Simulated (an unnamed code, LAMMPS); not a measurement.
# Ionic liquid ethylammonium Br- with Li salt at 300 K (174 atoms): cost and accuracy of settings, part 4 of 4

One fixed geometry of ionic liquid ethylammonium Br- with Li salt at 300 K (174 atoms) is solved on a ladder of settings. A setting counts as converged where the r.m.s. difference of forces stays under 1 % of the r.m.s. force.

unnamed code; Kohn-Sham DFT, PBE+D4, PAW (set soft_2), plane waves.

The cell: 28 C, 14 N, 112 H, 17 Br and 3 Li. The network of contacts between molecules at the start is that of the classical potential that made the cell. The density was typed from a rule of thumb and may lie off the real one at this temperature. The Brillouin zone is sampled at Γ only, in a cell whose shortest periodic width is 13 Å.

So far. Step 11 (Functional PBE0+D4): Forces differ from the reference by 162 meV/Å r.m.s., 20 % of their size; the pressure by -1.5 GPa and the gap by +1.9 eV. It took 2 min and 15 cycles; the reference's time can't be set against it, since the two runs asked for unlike analyses. The program warns that the dispersion model switches parameters near this geometry, so part of the change in forces and pressure may be an artefact.

**14. What the reference run shows**

With the settings judged, the reference run is read for its physics.

Length of the force by element:

```
element  coordination  atoms  mean length of the force (eV/Å)  spread   least   most
     Br           all     17                            0.262   0.075  0.0886  0.348
      C           all     28                             1.87   0.799   0.395   3.80
      H           all    112                             1.04   0.687   0.108   4.98
     Li           all      3                            0.410  0.0682   0.341  0.503
      N           all     14                             1.99   0.924   0.350   3.71
```

Löwdin charges by element (they lack the spilled electrons, 0.029 e an atom on average):

```
element  coordination  atoms  mean charge (e)  spread   least    most
     Br           all     17           -0.682  0.0361  -0.764  -0.626
      C           all     28           -0.303   0.155  -0.487  -0.137
      H           all    112            0.249  0.0668   0.163   0.366
     Li           all      3            0.631  0.0096   0.619   0.642
      N           all     14           -0.338  0.0104  -0.357  -0.319
```

Density of states as counts of states in windows of 1 eV (from the Fermi level), total and the larger projections:

```
from (eV)  to (eV)  total   H s   C p  Br p   N p  C s  Br s
      -18      -15    0.0   0.0   0.0   0.0   0.0  0.0   0.0
      -15      -14   19.1   5.0   1.3   0.0   2.0  9.7   0.0
      -14      -13   13.2   2.5   0.6   0.0   1.0  4.5   4.0
      -13      -12   28.5   0.7   0.1   0.0   0.2  0.1  26.9
      -12      -11   11.6   3.1   1.6   0.0   2.0  3.2   1.3
      -11      -10   19.7   5.7   2.9   0.0   4.5  5.9   0.2
      -10       -9   21.1   5.4   2.8   0.1  12.0  0.3   0.2
       -9       -8   30.8   7.8   4.1   0.1  17.4  0.5   0.3
       -8       -7   19.0   4.2   7.1   0.1   6.6  0.7   0.1
       -7       -6   23.9   6.5  11.4   0.1   5.0  0.4   0.0
       -6       -5   17.3   5.6   9.6   0.1   1.7  0.0   0.0
       -5       -4   48.0  14.9  29.0   0.4   2.7  0.2   0.0
       -4       -3   33.8  13.7  18.6   0.4   0.7  0.1   0.0
       -3       -2    0.1   0.0   0.1   0.0   0.0  0.0   0.0
       -2       -1   36.7   0.7   0.4  33.8   0.6  0.1   0.1
       -1        0   63.8   0.7   0.5  61.1   0.7  0.1   0.0
        0        1    1.5   0.0   0.0   1.4   0.0  0.0   0.0
        1        3    0.0   0.0   0.0   0.0   0.0  0.0   0.0
        3        4    2.0   0.9   0.2   0.0   0.0  0.2   0.1
        4        5   16.6   6.9   1.4   0.4   0.4  1.4   0.2
```

The curve was stored every 0.10 eV, coarse against its broadening of 0.08 eV, so these counts are rough.

With fixed occupations the program's Fermi level is the highest filled level; weight inside the gap is the broadening of levels at its edges.

Between -26 and -18 eV lie 28 more states.

The levels nearest the highest filled one (over half full), pooled over k-points and spins:

```
level less the highest filled one (eV)  occupation
                                -0.365           2
                                -0.347           2
                                -0.315           2
                                 -0.28           2
                                -0.174           2
                                     0           2
                                  3.65           0
                                  4.29           0
                                  4.39           0
                                  4.43           0
                                  4.55           0
                                  4.70           0
```

Electrostatic potential energy in the ab plane at fractional z = 0.054, with atoms of N and H and C and Br and Li within 0.2 Å of it. With pseudopotentials it is smooth inside the atoms' cores, unlike the true potential.

Ten even steps from '0' (-32 eV) to '9' (6 eV), each cell a mean:
```
999977899999889998437899999999998899
999821688876348998658999999999999999
999977888411589999999999999999999999
999999888300589999999999999999986789
999999999867899999999999999999510038
999999999999999999999999999998200007
999998899999999999999999999999610148
999873357789999999999999999999987899
999830004489999999989999999999999999
999861148899999999725899999999999999
999971289999999998746899999999998888
899986799999999999888899999999987337
899999999999999988888899999998863027
899999999999999866776478999988710037
899999999999999878885268999998731126
899999999999999999998889999999887645
999999999999999999999999999999999888
999999998756899999999999999999999999
999999987301689999999999999988999999
999999998534789999999999999877899999
999999999888999999999999999988899999
999999999999999999999999999999988899
999999999999999999999999999999884589
999999999999999999888999999999884589
```
Columns run along a (12.7 Å; values clipped at the 3rd and 97th percentile), rows up along b (12.7 Å). Atoms in or near the plane, at fractional coordinates: N at (0.90, 0.42), H at (0.94, 0.49), C at (0.17, 0.63), H at (0.15, 0.55), H at (0.59, 0.40), H at (0.14, 0.93), Br at (0.90, 0.77), Li at (0.29, 0.21).

Valence density in the ab plane at fractional z = 0.054, with atoms of N and H and C and Br and Li within 0.2 Å of it. It is the smooth field of the valence electrons, not physical close to the nuclei.

Values in e/Å³, 13 rows by 16 columns, each cell a mean:
```
0.0 0.2 0.6 0.2 0.2 0.5 0.1 0.1 0.4 0.1 0.0 0.0 0.0 0.0 0.1 0.0
0.0 0.1 0.4 0.4 1.2 1.0 0.1 0.0 0.0 0.0 0.0 0.0 0.0 0.1 0.2 0.1
0.1 0.0 0.0 0.1 0.6 0.4 0.0 0.0 0.0 0.0 0.0 0.0 0.1 0.7 0.8 0.7
0.1 0.1 0.2 0.2 0.1 0.0 0.0 0.0 0.0 0.0 0.0 0.0 0.1 0.6 0.8 0.6
0.0 0.3 1.5 1.3 0.4 0.0 0.0 0.0 0.2 0.1 0.0 0.0 0.0 0.1 0.1 0.1
0.0 0.2 1.3 0.5 0.1 0.0 0.0 0.1 1.0 0.5 0.0 0.0 0.0 0.0 0.0 0.0
0.0 0.0 0.2 0.1 0.0 0.1 0.1 0.1 0.3 0.2 0.0 0.0 0.1 0.2 1.0 0.8
0.1 0.0 0.0 0.0 0.1 0.3 0.2 0.4 0.5 0.7 0.1 0.0 0.1 0.6 2.9 1.1
0.1 0.0 0.0 0.0 0.1 0.1 0.1 0.0 0.1 0.1 0.0 0.0 0.0 0.1 0.4 0.5
0.1 0.2 0.1 0.0 0.8 0.2 0.0 0.0 0.0 0.0 0.0 0.0 0.0 0.0 0.0 0.0
0.1 0.2 0.1 0.1 2.0 0.5 0.1 0.1 0.0 0.0 0.0 0.0 0.2 0.2 0.0 0.0
0.0 0.0 0.0 0.0 0.0 0.1 0.1 0.1 0.0 0.0 0.0 0.1 0.2 0.1 0.1 0.0
0.0 0.0 0.0 0.0 0.0 0.0 0.0 0.1 0.1 0.0 0.0 0.1 0.0 0.1 0.5 0.1
```
Columns run along a (12.7 Å), rows up along b (12.7 Å). Atoms in or near the plane, at fractional coordinates: N at (0.90, 0.42), H at (0.94, 0.49), C at (0.17, 0.63), H at (0.15, 0.55), H at (0.59, 0.40), H at (0.14, 0.93), Br at (0.90, 0.77), Li at (0.29, 0.21).

Mean Löwdin charges: Br -0.68, C -0.30, H +0.25, Li +0.63, N -0.34 e (they miss 1.2 % of the electrons, so they add up to more than the cell's charge). The largest share in the top eV of filled states is Br p (97 % of the projected weight), and in the lowest eV of empty states H s (55 % of the projected weight).

**15. Structure statistics**

Bonds and neighbours are counted at the geometry of the runs.

Density 1.63 g/cm³, 11.87 Å³ an atom.

Pair distribution functions g(r), in bins of 0.2 Å:

```
r (Å)  total   H-H    H-C  H-Br    H-N  H-Li    C-C
 0.90   0.23  0.00   0.00  0.00   2.27  0.00   0.00
 1.10   5.08  0.00  15.30  0.00  18.45  0.00   0.00
 1.30   0.00  0.00   0.00  0.00   0.00  0.00   0.00
 1.50   0.90  0.54   0.00  0.00   0.00  0.00  12.76
 1.70   1.22  2.94   0.00  0.00   0.00  0.00   0.00
 1.90   0.48  0.96   0.27  0.00   0.27  0.00   0.00
 2.10   1.47  0.29   4.95  0.00   3.13  0.00   0.00
 2.30   0.92  1.35   1.25  0.48   0.00  0.00   0.00
 2.50   1.08  1.62   0.21  1.38   0.59  0.00   0.00
 2.70   0.84  1.14   0.55  0.61   1.39  0.34   0.00
 2.90   0.71  0.90   0.81  0.77   0.49  0.28   0.00
 3.10   0.76  1.00   0.69  1.44   0.11  0.51   0.00
 3.30   0.93  0.77   0.94  1.62   0.90  0.66   0.38
 3.50   0.92  0.83   0.69  1.65   0.81  1.00   0.35
 3.70   0.94  1.08   0.63  1.19   0.57  0.54   0.77
 3.90   0.91  0.82   0.72  1.45   0.51  0.64   1.79
 4.10   0.95  0.86   0.84  1.18   0.95  0.72   0.88
 4.30   1.03  0.96   0.99  0.96   0.93  1.31   0.79
 4.50   0.95  0.82   0.94  0.92   1.01  1.07   1.03
 4.70   0.99  0.90   1.11  0.94   1.04  1.01   0.86
 4.90   1.02  0.97   0.98  1.21   1.05  1.12   1.38
 5.10   1.01  1.02   0.86  1.06   1.01  1.13   1.12
 5.30   1.00  1.02   1.00  0.77   1.11  1.82   1.12
 5.50   1.06  1.06   1.13  0.86   1.11  1.28   1.46
 5.70   1.01  1.01   1.02  0.93   1.21  1.21   0.39
 5.90   1.04  1.10   1.02  0.93   1.10  1.13   0.85
 6.10   1.06  1.04   1.09  1.00   1.17  1.05   1.30
 6.30   1.02  1.08   0.97  0.90   1.17  1.11   0.74
```

Local excerpt of 10 atoms (numbers count through the whole input) about H66, which bears the longest force; x, y, z are measured from there.

```
 atom      x      y      z  distance (Å)  Löwdin charge (e)     Fx     Fy  Fz (eV/Å)
  H66   0.00   0.00   0.00          0.00               0.36   4.41  -2.31      -0.12
  N58  -0.83   0.44  -0.03          0.94              -0.34  -2.55   2.23      -0.34
  H65  -0.64   1.29   0.55          1.54               0.33  -0.31   0.23       0.02
  H64  -0.99   0.71  -1.00          1.58               0.34  -0.15   0.41      -0.60
  C57  -1.84  -0.44   0.52          1.96              -0.16  -1.36   0.60       1.14
  H63  -1.73  -1.44   0.13          2.26               0.22   0.33  -0.37      -0.08
  H59  -0.71  -0.64   2.46          2.64               0.19  -0.63   0.38      -0.59
  C56  -1.71  -0.33   2.04          2.68              -0.45  -1.44  -2.59       1.10
Br160   2.51  -0.53   0.91          2.72              -0.65   0.25  -0.07       0.03
  H62  -2.84  -0.07   0.17          2.84               0.18   0.52  -0.16       0.32
```

**16. Summary of results**

```yaml
free_energy_per_atom: -357.3059 eV/atom
pressure: 0.4755 GPa
r_m_s_force_component: 0.8294 eV/Å
spacing_of_highest_filled_and_lowest_empty_level: 3.646 eV
wall_time_of_the_10_dft_runs: 5.1 min
```

What this shows: Tightening the reference moves its forces by 0.70 % with a cutoff of 600 eV, within the tolerance. No finished run tests a denser k-mesh on its own, so convergence there is open. Of the other numerical variants, support functions low (0.86 %) stays within 1 % of the reference; cutoff 250 eV (22 %) lies over 1 %. Functional RPBE+D4 (9.2 %) and functional PBE0+D4 (20 %) is in doubt, since the dispersion model switches parameters near this geometry. Among the changes of functional, dispersion, potentials or spin set against this reference that can be judged, dispersion D3(BJ)+ATM moves the forces most, by 12 meV/Å r.m.s. (1.4 %). Left aside here: functional RPBE+D4 (76 meV/Å), functional PBE0+D4 (162 meV/Å) and hamiltonian.dispersion = "d3bj" (12 meV/Å). At 174 atoms the run with support functions low takes roughly 4.0 times the time of plane waves (whose run also made extra analyses, so the like-for-like ratio is larger), in 11 SCF cycles against 9. Differences between support functions and plane waves include what basis error the plane-wave run still has.

The highest filled and lowest empty levels differ by 3.65 eV (at Γ alone); a semilocal functional tends to put such gaps too low. In a disordered cell it changes from sample to sample and from frame to frame.

**Limits.** In the spin-polarised runs the search for a state of lower energy was switched off. The force components of 0.83 eV/Å r.m.s. come partly from thermal motion and partly from the difference between the classical potential and DFT, above all in bond lengths inside molecules. The program warns that the dispersion model switches its C6 values near this geometry, which can put artefacts into forces and pressure. The pressure of a single frame lacks the kinetic term. Charged cells carry a uniform neutralising background, with no correction for images.

Wall times in the study that this comes from, which may hold more runs than are used here (Li3H112C28Br17N14, 174 atoms), on shared hosts:

| program | run | level | charge | k-mesh | cutoff | hardware | runs | wall time |
| --- | --- | --- | --- | --- | --- | --- | --- | --- |
| unnamed code | SCF and DOS | PBE+D4 | 0 | 1×1×1 | 420 eV | 8 threads of AMD EPYC 9R14 (Zen 4) | 1 | 12 s |
| unnamed code | SCF and DOS | RPBE+D4 | 0 | 1×1×1 | 420 eV | 8 threads of AMD EPYC 9R14 (Zen 4) | 1 | 12 s |
| unnamed code | SCF and DOS | PBE+D4, low-accuracy support functions | 0 | 1×1×1 | 420 eV | 8 threads of AMD EPYC 9R14 (Zen 4) | 1 | 50 s |
| unnamed code | SCF and DOS | PBE+D4 | 0 | 1×1×1 | 600 eV | 8 threads of AMD EPYC 9R14 (Zen 4) | 1 | 19 s |
| unnamed code | SCF and DOS | PBE+D4, spin-polarised | -1 | 1×1×1 | 420 eV | 8 threads of AMD EPYC 9R14 (Zen 4) | 1 | 16 s |
| unnamed code | SCF and DOS (altered settings) | PBE+D4 | 0 | 1×1×1 | 250 eV | 8 threads of AMD EPYC 9R14 (Zen 4) | 1 | 8 s |
| unnamed code | SCF and DOS | PBE+D4 | 0 | 1×1×1 | 1240 eV | 8 threads of AMD EPYC 9R14 (Zen 4) | 1 | 44 s |
| unnamed code | SCF and DOS | PBE+D3(BJ) | 0 | 1×1×1 | 420 eV | 8 threads of AMD EPYC 9R14 (Zen 4) | 2 | 11 to 12 s each |
| unnamed code | SCF and DOS | PBE0+D4 | 0 | 1×1×1 | 420 eV | 8 threads of AMD EPYC 9R14 (Zen 4) | 1 | 2 min |

[Logs are printed without paths, hosts, clocks, repeated set-up lines and the standing remarks that a program may print on its own settings, such as how far it seeks lower states.]

[Hosts, paths, dates, database ids (printed as entryN), source tags and the programs' standing remarks are cut or masked in the printed files.]
